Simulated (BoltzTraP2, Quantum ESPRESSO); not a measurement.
# Band extrema and thermoelectric coefficients of SnO2 (invented, CdI2 type), part 5 of 7

How do electrons and holes move in SnO2 (invented, CdI2 type)? Find the band edges, their curvature and the transport coefficients against doping.

Quantum ESPRESSO 7.5; DFT LDA, scalar-relativistic, plane waves, PseudoDojo norm-conserving pseudopotentials.

So far, gap on the ground-state mesh (eV): step 2 (a first look on a coarse mesh) 1.29; step 3 (relaxing the structure) 1.87. The relaxed cell has a = 3.181, c = 4.452 Å (conventional setting).

## 7. Search between mesh points

An extremum need not lie on a mesh point. Small steps around each candidate give slope and curvature, and a Newton step moves towards the true extremum.

bands.in

```
 &control
  verbosity = 'high'
    calculation='bands',
    prefix='x',
    outdir='./tmp',
    pseudo_dir='./pseudo',
 /
 &system
  nbnd = 22
    ibrav=0,
    nat=3,
    ntyp=2,
    ecutwfc=84.0,
    occupations='fixed',
 /
 &electrons
  diago_full_acc = .true.
  diago_thr_init = 1.0d-9
    conv_thr=1.0d-12,
    mixing_beta=0.7,
    electron_maxstep=100,
 /
ATOMIC_SPECIES
 Sn    118.7100  Sn.upf
 O      15.9990  O.upf
CELL_PARAMETERS angstrom
     3.180976708    0.000000000    0.000000000
    -1.590488354    2.754806638    0.000000000
     0.000000000    0.000000000    4.451571039
ATOMIC_POSITIONS crystal
 Sn     0.000000000   0.000000000   0.000000000
 O      0.333333333   0.666666667   0.221832380
 O      0.666666667   0.333333333   0.778167620
K_POINTS crystal
 19
   0.055555556  0.111111111  0.000000000 1
   0.087630571  0.095073604  0.000000000 1
   0.055555556  0.138888889  0.000000000 1
   0.055555556  0.111111111  0.044886908 1
   0.078236016  0.119412736  0.000000000 1
   0.078236016  0.080129026  0.000000000 1
   0.078236016  0.099770881  0.031739837 1
   0.078236016  0.099770881 -0.031739837 1
   0.055555556  0.130752966  0.031739837 1
   0.055555556  0.130752966 -0.031739837 1
   0.023480541  0.127148619  0.000000000 1
   0.055555556  0.083333333  0.000000000 1
   0.055555556  0.111111111 -0.044886908 1
   0.032875095  0.102809486  0.000000000 1
   0.032875095  0.142093196  0.000000000 1
   0.032875095  0.122451341 -0.031739837 1
   0.032875095  0.122451341  0.031739837 1
   0.055555556  0.091469256 -0.031739837 1
   0.055555556  0.091469256  0.031739837 1
```

Command:

```bash
OMP_NUM_THREADS=1 mpirun -n 4 pw.x -nk 4 -in bands.in > bands.out
```

The program printed:

```text
[banner, memory and clock lines left out]
Program PWSCF v.7.5

     Atomic positions and unit cell read from directory:
     ./tmp/x.save/

     Message from routine setup:
     using ibrav=0 with symmetry is DISCOURAGED, use correct ibrav instead

     G-vector sticks info

     bravais-lattice index     =            0
     lattice parameter (alat)  =       6.0112  a.u.
     unit-cell volume          =     263.2458 (a.u.)^3
     number of atoms/cell      =            3
     number of atomic types    =            2
     number of electrons       =        26.00
     number of Kohn-Sham states=           22
     kinetic-energy cutoff     =      84.0000  Ry
     charge density cutoff     =     336.0000  Ry
     Exchange-correlation= SLA  PW   NOGX NOGC
                           (   1   4   0   0   0   0   0)

     celldm(1)=   6.011175  celldm(2)=   0.000000  celldm(3)=   0.000000
     celldm(4)=   0.000000  celldm(5)=   0.000000  celldm(6)=   0.000000

     crystal axes: (cart. coord. in units of alat)
               a(1) = (   1.000000   0.000000   0.000000 )
               a(2) = (  -0.500000   0.866025   0.000000 )
               a(3) = (   0.000000   0.000000   1.399435 )

     reciprocal axes: (cart. coord. in units 2 pi/alat)
               b(1) = (  1.000000  0.577350 -0.000000 )
               b(2) = (  0.000000  1.154701  0.000000 )
               b(3) = (  0.000000 -0.000000  0.714574 )

     PseudoPot. # 1 for Sn read from file:
     ./pseudo/Sn.upf
     Pseudo is Norm-conserving + core correction, Zval = 14.0
     Using radial grid of 1608 points,  6 beta functions with:
                l(1) =   0
                l(2) =   0
                l(3) =   1
                l(4) =   1
                l(5) =   2
                l(6) =   2

     PseudoPot. # 2 for O  read from file:
     ./pseudo/O.upf
     Pseudo is Norm-conserving + core correction, Zval =  6.0
     Using radial grid of  926 points,  5 beta functions with:
                l(1) =   0
                l(2) =   0
                l(3) =   1
                l(4) =   1
                l(5) =   2

     atomic species   valence    mass     pseudopotential
     Sn               14.00   118.71000     Sn( 1.00)
     O                 6.00    15.99900     O ( 1.00)

     12 Sym. Ops., with inversion, found

   Cartesian axes

     site n.     atom                  positions (alat units)
         1        Sn     tau(   1) = (   0.0000000   0.0000000   0.0000000  )
         2        O      tau(   2) = (  -0.0000000   0.5773503   0.3104401  )
         3        O      tau(   3) = (   0.5000000   0.2886751   1.0889952  )

   Crystallographic axes

     site n.     atom                  positions (cryst. coord.)
         1        Sn     tau(   1) = (  0.0000000  0.0000000  0.0000000  )
         2        O      tau(   2) = (  0.3333333  0.6666667  0.2218324  )
         3        O      tau(   3) = (  0.6666667  0.3333333  0.7781676  )

     number of k points=    19
                       cart. coord. in units 2pi/alat
        k(    1) = (   0.0555556   0.1603751   0.0000000), wk =   0.1052632
        k(    2) = (   0.0876306   0.1603751   0.0000000), wk =   0.1052632
        k(    3) = (   0.0555556   0.1924501   0.0000000), wk =   0.1052632
        k(    4) = (   0.0555556   0.1603751   0.0320750), wk =   0.1052632
        k(    5) = (   0.0782360   0.1830555   0.0000000), wk =   0.1052632
        k(    6) = (   0.0782360   0.1376946   0.0000000), wk =   0.1052632
        [...]

                       cryst. coord.
        k(    1) = (   0.0555556   0.1111111   0.0000000), wk =   0.1052632
        k(    2) = (   0.0876306   0.0950736   0.0000000), wk =   0.1052632
        k(    3) = (   0.0555556   0.1388889   0.0000000), wk =   0.1052632
        k(    4) = (   0.0555556   0.1111111   0.0448869), wk =   0.1052632
        k(    5) = (   0.0782360   0.1194127   0.0000000), wk =   0.1052632
        k(    6) = (   0.0782360   0.0801290   0.0000000), wk =   0.1052632
        [...]

     Dense  grid:    27403 G-vectors     FFT dimensions: (  36,  36,  50)

     Dynamical RAM for                 wfc:       1.15 MB

     Dynamical RAM for     wfc (w. buffer):       1.15 MB

     Dynamical RAM for           str. fact:       0.84 MB

     Dynamical RAM for           local pot:       0.00 MB

     Dynamical RAM for          nlocal pot:       2.30 MB

     Dynamical RAM for                qrad:       2.94 MB

     Dynamical RAM for          rho,v,vnew:       2.74 MB

     Dynamical RAM for           G-vectors:       1.78 MB

     Dynamical RAM for          h,s,v(r/c):       0.09 MB

     Dynamical RAM for          <psi|beta>:       0.01 MB

     Dynamical RAM for                 psi:       2.30 MB

     Dynamical RAM for                hpsi:       2.30 MB

     Dynamical RAM for      wfcinit/wfcrot:       2.31 MB

     The potential is recalculated from file :
     ./tmp/x.save/charge-density

     Starting wfcs are   17 randomized atomic wfcs +    5 random wfcs

     Band Structure Calculation
     Davidson diagonalization with overlap

     Computing kpt #:     1  of     5 on this pool

     Computing kpt #:     2  of     5 on this pool

     Computing kpt #:     3  of     5 on this pool

     Computing kpt #:     4  of     5 on this pool

     Computing kpt #:     5  of     5 on this pool

     ethr =  1.00E-09,  avg # of iterations = 25.4

     End of band structure calculation

          k = 0.0556 0.1604 0.0000 (  3420 PWs)   bands (ev):

   -12.4267 -12.3478 -12.1651 -11.9968 -11.9493 -10.3709  -8.0342   3.2662
     5.0252   5.3394   6.3172   6.6874   7.6147  10.7225  14.2535  17.4565
    19.3159  20.2141  22.4794  25.2040  26.5176  27.4604

          k = 0.0876 0.1604 0.0000 (  3415 PWs)   bands (ev):

   -12.4305 -12.3633 -12.1494 -12.0017 -11.9502 -10.3432  -7.9887   3.2100
     5.0013   5.1423   6.4701   6.5405   7.6149  10.8716  14.3755  17.3191
    19.3691  20.1995  22.3170  25.0300  26.9246  27.0596

          k = 0.0556 0.1925 0.0000 (  3416 PWs)   bands (ev):

   -12.4891 -12.3168 -12.1415 -12.0089 -11.9498 -10.3055  -7.9247   3.1172
     4.7912   5.1832   6.1697   6.7437   7.6119  11.0673  14.5182  17.1647
    19.4614  20.1696  22.0314  25.0909  26.3388  27.6019

          k = 0.0556 0.1604 0.0321 (  3417 PWs)   bands (ev):

   -12.4275 -12.3471 -12.1651 -11.9969 -11.9493 -10.3669  -8.0396   3.2615
     5.0724   5.3258   6.2980   6.6769   7.6018  10.7442  14.2503  17.4617
    19.3231  20.1993  22.5100  25.1526  26.3249  27.7234

     [... levels at further points cut ...]
          k = 0.0556 0.1377 0.0227 (  3418 PWs)   bands (ev):

   -12.4006 -12.3546 -12.1803 -11.9881 -11.9485 -10.4072  -8.1081   3.3426
     5.2196   5.4535   6.4020   6.6390   7.6045  10.5004  14.0756  17.6794
    19.2231  20.2241  22.8232  25.2281  26.3983  27.5658

     XML data file, pseudopotentials, collected wavefunctions
```

Run time: 3.6 s. Hardware: 4 MPI ranks of Arm Neoverse V1, shared host; peak memory 0.09 GiB; 14 s of CPU time.

## 8. Search between mesh points

bands.in

```
 &control
  verbosity = 'high'
    calculation='bands',
    prefix='x',
    outdir='./tmp',
    pseudo_dir='./pseudo',
 /
 &system
  nbnd = 22
    ibrav=0,
    nat=3,
    ntyp=2,
    ecutwfc=84.0,
    occupations='fixed',
 /
 &electrons
  diago_full_acc = .true.
  diago_thr_init = 1.0d-9
    conv_thr=1.0d-12,
    mixing_beta=0.7,
    electron_maxstep=100,
 /
ATOMIC_SPECIES
 Sn    118.7100  Sn.upf
 O      15.9990  O.upf
CELL_PARAMETERS angstrom
     3.180976708    0.000000000    0.000000000
    -1.590488354    2.754806638    0.000000000
     0.000000000    0.000000000    4.451571039
ATOMIC_POSITIONS crystal
 Sn     0.000000000   0.000000000   0.000000000
 O      0.333333333   0.666666667   0.221832380
 O      0.666666667   0.333333333   0.778167620
K_POINTS crystal
 19
   0.066516725  0.108720994  0.002482455 1
   0.077208397  0.103375158  0.002482455 1
   0.066516725  0.117980253  0.002482455 1
   0.066516725  0.108720994  0.017444758 1
   0.074076879  0.111488202  0.002482455 1
   0.074076879  0.098393632  0.002482455 1
   0.074076879  0.104940917  0.013062401 1
   0.074076879  0.104940917 -0.008097490 1
   0.066516725  0.115268279  0.013062401 1
   0.066516725  0.115268279 -0.008097490 1
   0.055825053  0.114066829  0.002482455 1
   0.066516725  0.099461734  0.002482455 1
   0.066516725  0.108720994 -0.012479847 1
   0.058956572  0.105953785  0.002482455 1
   0.058956572  0.119048355  0.002482455 1
   0.058956572  0.112501070 -0.008097490 1
   0.058956572  0.112501070  0.013062401 1
   0.066516725  0.102173709 -0.008097490 1
   0.066516725  0.102173709  0.013062401 1
```

The program printed:

```text
[banner, memory and clock lines left out]
Program PWSCF v.7.5

     Atomic positions and unit cell read from directory:
     ./tmp/x.save/

     Message from routine setup:
     using ibrav=0 with symmetry is DISCOURAGED, use correct ibrav instead

     G-vector sticks info

     bravais-lattice index     =            0
     lattice parameter (alat)  =       6.0112  a.u.
     unit-cell volume          =     263.2458 (a.u.)^3
     number of atoms/cell      =            3
     number of atomic types    =            2
     number of electrons       =        26.00
[...]
k = 0.0665 0.1746 0.0018 (  3416 PWs)   bands (ev):

[...]
19.3931  20.1922  22.2414  25.0774  26.5701  27.4070

          k = 0.0665 0.1639 0.0125 (  3419 PWs)   bands (ev):

[...]
19.3489  20.2024  22.3928  25.1038  26.5677  27.4371

     [... levels at further points cut ...]
          k = 0.0665 0.1564 0.0093 (  3422 PWs)   bands (ev):

   -12.4176 -12.3596 -12.1628 -11.9968 -11.9495 -10.3697  -8.0341   3.2645
     5.0614   5.2853   6.3853   6.6321   7.6140  10.7278  14.2584  17.4521
    19.3160  20.2120  22.4933  25.1343  26.6205  27.3780

     XML data file, pseudopotentials, collected wavefunctions
```

Wall time 3.6 s (4 MPI ranks); peak memory 0.09 GiB.

[end of part 5 of 7]

[Launcher and loader lines and one remark on files are left out of these logs.]

[Logs are printed without paths, hosts, clocks, repeated set-up lines and the standing remarks that a program may print on its own settings, such as how far it seeks lower states.]

[Hosts, paths, dates, database ids (printed as entryN), source tags and the programs' standing remarks are cut or masked in the printed files.]
